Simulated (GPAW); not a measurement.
# STM contrast on 2H-WSTe monolayer

Wanted: filled- and empty-state images of 2H-WSTe monolayer, with its work function.

Method: GPAW, PAW setups; layer in a repeated cell with vacuum, relaxation of atoms and in-plane cell, in the first sound run; inputs show where later runs differ, in GPAW 26.7.0.

Report form: the programs' logs are mostly left out.

## 1. Set-up

The cell holds 3 atoms: 1 Te, 1 W and 1 S. Its edges and angles: a = 3.365 Å, b = 3.365 Å, c = 19.714 Å, α = 90.0°, β = 90.0°, γ = 120.0°. Vacuum lies along c.

## 2. Relaxation

The atoms are relaxed first, since the surface dipole, and with it the work function, follows the positions of the outer layers.

run.py

```python
import json
import numpy as np
from ase import Atoms
from ase.filters import FrechetCellFilter
from ase.optimize import BFGS
from gpaw import GPAW, PW

slab = Atoms(
    ['Te', 'W', 'S'],
    positions=[
        [-0.00000, 1.94278, 8.00000],
        [0.00000, 0.00000, 10.09613],
        [-0.00000, 1.94278, 11.71365]],
    cell=[[3.365, 0.0, 0.0], [-1.6825, 2.91418, 0.0], [0.0, 0.0, 19.7137]],
    pbc=[True, True, True])

slab.calc = GPAW(mode=PW(600), xc='PBE', kpts={'size': (9, 9, 1), 'gamma': True},
                 occupations={'name': 'fermi-dirac', 'width': 0.05}, nbands='160%',
                 convergence={'density': 1e-05}, maxiter=200,
                 symmetry={'tolerance': 1e-3}, txt='slab.txt')
result = {}
# The in-plane cell is free; stress needs a cell that repeats along all three vectors
path = []
opt = BFGS(FrechetCellFilter(slab, mask=[1, 1, 0, 0, 0, 1]), maxstep=0.2)
opt.attach(lambda: path.append((slab.get_potential_energy(), slab.positions.tolist(), slab.get_forces().tolist())))
result['relaxed'] = bool(opt.run(fmax=0.02, steps=45))
result['path'] = path
result['cell'] = slab.cell.tolist()
print('in-plane lattice', slab.cell.cellpar().round(4)[[0, 1, 5]])
energy = slab.get_potential_energy()
fermi = slab.calc.get_fermi_level()
v = slab.calc.get_electrostatic_potential().mean((0, 1)) - fermi
n = slab.calc.get_pseudo_density().mean((0, 1))
L = slab.cell[2, 2]
z = np.arange(len(v)) * L / len(v)
low, high = slab.positions[:, 2].min(), slab.positions[:, 2].max()
below, above = np.interp([low - 5.8, high + 5.8], z, v)
slopes = [np.interp(x, z, np.gradient(v, z)) for x in (low - 5.8, high + 5.8)]
eps = np.array([[slab.calc.get_eigenvalues(k, s) for k in range(len(slab.calc.get_ibz_k_points()))]
                for s in range(slab.calc.get_number_of_spins())]) - fermi
top, bottom = eps[eps < 0].max(), eps[eps > 0].min()
dipole = slab.get_dipole_moment()[2]
print(f'energy {energy:.4f} eV, Fermi level {fermi:.4f} eV, dipole {dipole:.5f} e A')
print(f'potential 5.8 A off the faces, from the Fermi level: lower {below:.4f} eV, upper {above:.4f} eV')
print(f'slope of the potential there: lower {slopes[0]:.5f}, upper {slopes[1]:.5f} eV/A')
print(f'nearest levels on the mesh: {top:.4f} and {bottom:.4f} eV')
print('magnetic moment', round(slab.get_magnetic_moment(), 3))
result.update(energy=energy, fermi=fermi, dipole=dipole, below=below, above=above, slopes=slopes, edges=[top, bottom],
              z=z.tolist(), v=v.tolist(), n=n.tolist(), positions=slab.positions.tolist(),
              forces=slab.get_forces(apply_constraint=False).tolist(), moments=slab.get_magnetic_moments().tolist())
json.dump(result, open('result.json', 'w'))
```

Command:

```sh
$ OMP_NUM_THREADS=1 OPENBLAS_NUM_THREADS=1 python run.py
```

The job ended after 3.1 min (1 thread of Arm Neoverse V2, shared host; peak memory 0.32 GiB).

This step gave:

| Quantity | Value |
| --- | --- |
| dipole along the normal | -0.1069 e·Å |
| levels nearest the Fermi level on the mesh | -0.6157, 0.6419 eV from the Fermi level |

Electrostatic potential energy of an electron (without an applied field's), less the Fermi level, planar mean against z:

```
z (Å)  electrostatic potential energy of an electron (without an applied field's), less the Fermi level, planar mean (eV)
    0                                                                                                                4.39
    1                                                                                                                4.29
    2                                                                                                                4.19
    3                                                                                                                4.09
    4                                                                                                                3.99
    5                                                                                                                3.88
    6                                                                                                                3.64
    7                                                                                                                1.01
    8                                                                                                               -22.1
    9                                                                                                               -5.72
   10                                                                                                               -21.0
   11                                                                                                               -7.44
   12                                                                                                               -5.57
   13                                                                                                                4.55
   14                                                                                                                4.94
   15                                                                                                                4.86
   16                                                                                                                4.76
   17                                                                                                                4.66
   18                                                                                                                4.56
   19                                                                                                                4.46
```

Pseudo valence density, planar mean against z:

```
z (Å)  pseudo valence density, planar mean (e/Å³)
  4.5                                      9.6e-5
  5.0                                      4.1e-4
  5.5                                     0.00169
  6.0                                     0.00704
  6.5                                      0.0293
  7.0                                       0.112
  7.5                                       0.296
  8.0                                       0.177
  8.5                                       0.309
  9.0                                       0.385
  9.5                                       0.518
 10.0                                        1.30
 10.5                                       0.774
 11.0                                       0.494
 11.5                                       0.395
 12.0                                       0.348
 12.5                                       0.127
 13.0                                      0.0283
 13.5                                     0.00586
 14.0                                     0.00125
 14.5                                      2.8e-4
 15.0                                      6.6e-5
```

The relaxation lowered the energy of the cell by 0.362 eV (energies extrapolated to zero smearing; the optimiser's log prints free energies). The largest force left on a free atom is 0.0061 eV/Å.

## 3. The slab's potential

The work function is the vacuum plateau of the electrostatic potential less the Fermi level; a dipole layer lets the two faces have plateaus of their own.

This step: GPAW, PAW setups; slab in vacuum (GPAW 26.7.0).

The cell differs from the one that the last finished run ended in (c 19.714 → 19.391 Å).

run.py

```python
import json
import numpy as np
from ase import Atoms
from ase.dft.stm import STM
from gpaw import GPAW, PW

slab = Atoms(
    ['Te', 'W', 'S'],
    positions=[
        [-0.00000, 1.94113, 8.00000],
        [-0.00000, 0.00000, 9.90808],
        [-0.00000, 1.94113, 11.39144]],
    cell=[[3.36215, -0.0, 0.0], [-1.68107, 2.91171, 0.0], [0.0, 0.0, 19.3914]],
    pbc=[True, True, False])

slab.calc = GPAW(mode=PW(400), xc='PBE', kpts={'size': (9, 9, 1), 'gamma': True},
                 occupations={'name': 'fermi-dirac', 'width': 0.05}, nbands='160%',
                 convergence={'density': 1e-05}, maxiter=200,
                 poissonsolver={'dipolelayer': 'xy'},
                 symmetry={'tolerance': 1e-3}, txt='slab.txt')
result = {}
energy = slab.get_potential_energy()
fermi = slab.calc.get_fermi_level()
v = slab.calc.get_electrostatic_potential().mean((0, 1)) - fermi
n = slab.calc.get_pseudo_density().mean((0, 1))
L = slab.cell[2, 2]
z = np.arange(len(v)) * L / len(v)
low, high = slab.positions[:, 2].min(), slab.positions[:, 2].max()
below, above = np.interp([low - 5.8, high + 5.8], z, v)
slopes = [np.interp(x, z, np.gradient(v, z)) for x in (low - 5.8, high + 5.8)]
eps = np.array([[slab.calc.get_eigenvalues(k, s) for k in range(len(slab.calc.get_ibz_k_points()))]
                for s in range(slab.calc.get_number_of_spins())]) - fermi
top, bottom = eps[eps < 0].max(), eps[eps > 0].min()
dipole = slab.get_dipole_moment()[2]
print(f'energy {energy:.4f} eV, Fermi level {fermi:.4f} eV, dipole {dipole:.5f} e A')
print(f'potential 5.8 A off the faces, from the Fermi level: lower {below:.4f} eV, upper {above:.4f} eV')
print(f'slope of the potential there: lower {slopes[0]:.5f}, upper {slopes[1]:.5f} eV/A')
print(f'nearest levels on the mesh: {top:.4f} and {bottom:.4f} eV')
print('magnetic moment', round(slab.get_magnetic_moment(), 3))
result.update(energy=energy, fermi=fermi, dipole=dipole, below=below, above=above, slopes=slopes, edges=[top, bottom],
              z=z.tolist(), v=v.tolist(), n=n.tolist(), positions=slab.positions.tolist(),
              forces=slab.get_forces(apply_constraint=False).tolist(), moments=slab.get_magnetic_moments().tolist())

# Images need the states of the whole zone, up to time reversal
slab.calc = slab.calc.fixed_density(symmetry={'point_group': False}, txt='states.txt', nbands='250%',
                                    convergence={'bands': 'CBM+1.3'})
stm = STM(slab)
result['stm'] = []
for bias in [-1.0, 1.0]:
    height = high + 3.5
    current = stm.get_averaged_current(bias, height)
    x, y, h = stm.scan(bias, current)
    i, f = divmod(height / L * stm.ldos.shape[2], 1)
    I = abs((1 - f) * stm.ldos[:, :, int(i)] + f * stm.ldos[:, :, int(i) + 1])
    print(f'bias {bias} V: mean current at 3.5 A {current:.4e}, corrugation {np.ptp(h):.4f} A')
    result['stm'].append(dict(bias=bias, current=current, h=(h - high).tolist(), I=I.tolist()))
json.dump(result, open('result.json', 'w'))
```

The job ended after 55 s (1 thread; peak memory 0.32 GiB).

This step gave:

```
dipole along the normal                    : -0.07619 e·Å
levels nearest the Fermi level on the mesh : -0.6081, 0.6374 eV from the Fermi level
upper work function                        : 5.107 eV
lower work function                        : 3.704 eV
corrugation -1                             : 0.1416 Å
corrugation 1                              : 0.1845 Å
upper ionisation energy                    : 5.715 eV
```

The electrostatic potential energy of an electron (without an applied field's), less the Fermi level, planar mean by z:

```
z (Å)  electrostatic potential energy of an electron (without an applied field's), less the Fermi level, planar mean (eV)
  0.0                                                                                                                4.41
  0.5                                                                                                                3.70
  1.0                                                                                                                3.70
  1.5                                                                                                                3.70
  2.0                                                                                                                3.70
  2.5                                                                                                                3.70
  3.0                                                                                                                3.70
  3.5                                                                                                                3.70
  4.0                                                                                                                3.70
  4.5                                                                                                                3.70
  5.0                                                                                                                3.69
  5.5                                                                                                                3.64
  6.0                                                                                                                3.44
  6.5                                                                                                                2.62
  7.0                                                                                                              -0.614
  7.5                                                                                                               -11.5
  8.0                                                                                                               -24.1
  8.5                                                                                                               -12.2
  9.0                                                                                                               -5.29
  9.5                                                                                                               -14.0
 10.0                                                                                                               -20.9
 10.5                                                                                                               -9.84
 11.0                                                                                                               -9.80
 11.5                                                                                                               -15.6
 12.0                                                                                                               -1.54
 12.5                                                                                                                3.70
 13.0                                                                                                                4.81
 13.5                                                                                                                5.04
 14.0                                                                                                                5.09
 14.5                                                                                                                5.10
 15.0                                                                                                                5.11
 15.5                                                                                                                5.11
 16.0                                                                                                                5.11
 16.5                                                                                                                5.11
 17.0                                                                                                                5.11
 17.5                                                                                                                5.11
 18.0                                                                                                                5.11
 18.5                                                                                                                5.11
 19.0                                                                                                                5.06
```

Table of pseudo valence density, planar mean by z:

```
z (Å)  pseudo valence density, planar mean (e/Å³)
 0.00                                           0
 0.65                                           0
 1.29                                           0
 1.94                                           0
 2.59                                           0
 3.23                                      4.6e-6
 3.88                                      2.9e-5
 4.52                                      1.8e-4
 5.39                                     0.00201
 6.03                                      0.0127
 6.68                                      0.0757
 7.33                                       0.299
 7.97                                       0.112
 8.62                                       0.405
 9.26                                       0.464
 9.91                                        1.36
10.56                                       0.537
11.20                                       0.442
11.85                                       0.343
12.50                                      0.0778
13.14                                      0.0101
13.79                                     0.00132
14.65                                      1.0e-4
15.30                                      1.5e-5
15.94                                      3.4e-6
16.59                                           0
17.24                                           0
17.88                                           0
18.53                                           0
19.18                                           0
```

Tip height over the top atom over a1 and a2. Sample bias -1 V, constant current at the mean current 3.5 Å over the top atom.

Ten even steps from '0' (3.45 Å) to '9' (3.59 Å):
```
0012345665432100
0124577877542100
1246789987642100
2357899987532111
3478999987431111
3579999975321112
4689999864211112
4678887642111112
4577775421100112
3456543211000112
3344332110000112
2222211110001111
1111111111111111
0000111111111110
0000112222221100
0001233444332100
```
Columns: a1 from 0 to 0.938; rows upwards: a2 from 0 to 0.938.

Local density of states summed over the bias window over a1 and a2. Sample bias -1 V, constant height 3.5 Å over the top atom.

Values in units of 1e-5 arbitrary, 16 rows by 16 columns:
```
0.9 0.9 0.9 1.0 1.0 1.0 1.1 1.1 1.1 1.1 1.0 1.0 1.0 0.9 0.9 0.9
0.9 0.9 1.0 1.0 1.1 1.1 1.1 1.2 1.1 1.1 1.1 1.0 1.0 0.9 0.9 0.9
0.9 1.0 1.0 1.1 1.1 1.2 1.2 1.2 1.2 1.1 1.1 1.0 1.0 0.9 0.9 0.9
1.0 1.0 1.1 1.1 1.2 1.2 1.2 1.2 1.2 1.1 1.1 1.0 1.0 0.9 0.9 0.9
1.0 1.0 1.1 1.2 1.2 1.2 1.2 1.2 1.2 1.1 1.0 1.0 1.0 1.0 1.0 1.0
1.0 1.1 1.1 1.2 1.2 1.2 1.2 1.2 1.1 1.1 1.0 1.0 1.0 1.0 1.0 1.0
1.0 1.1 1.2 1.2 1.2 1.2 1.2 1.2 1.1 1.0 1.0 1.0 1.0 1.0 1.0 1.0
1.0 1.1 1.1 1.2 1.2 1.2 1.1 1.1 1.0 1.0 1.0 0.9 0.9 0.9 1.0 1.0
1.0 1.1 1.1 1.1 1.1 1.1 1.1 1.0 1.0 1.0 0.9 0.9 0.9 0.9 1.0 1.0
1.0 1.0 1.1 1.1 1.1 1.0 1.0 1.0 1.0 0.9 0.9 0.9 0.9 0.9 1.0 1.0
1.0 1.0 1.0 1.0 1.0 1.0 1.0 1.0 0.9 0.9 0.9 0.9 0.9 0.9 1.0 1.0
1.0 1.0 1.0 1.0 1.0 1.0 1.0 1.0 0.9 0.9 0.9 0.9 0.9 1.0 1.0 1.0
0.9 0.9 0.9 0.9 0.9 1.0 1.0 1.0 0.9 0.9 0.9 0.9 1.0 1.0 1.0 0.9
0.9 0.9 0.9 0.9 0.9 1.0 1.0 1.0 1.0 1.0 1.0 1.0 1.0 1.0 0.9 0.9
0.9 0.9 0.9 0.9 0.9 1.0 1.0 1.0 1.0 1.0 1.0 1.0 1.0 0.9 0.9 0.9
0.9 0.9 0.9 0.9 1.0 1.0 1.0 1.0 1.0 1.0 1.0 1.0 1.0 0.9 0.9 0.9
```
Columns: a1 from 0 to 0.938; rows upwards: a2 from 0 to 0.938.

(Part 1 of 2 ends here.)

[Logs are printed without paths, hosts, clocks, repeated set-up lines and the standing remarks that a program may print on its own settings, such as how far it seeks lower states.]

[Hosts, paths, dates, database ids (printed as entryN), source tags and the programs' standing remarks are cut or masked in the printed files.]
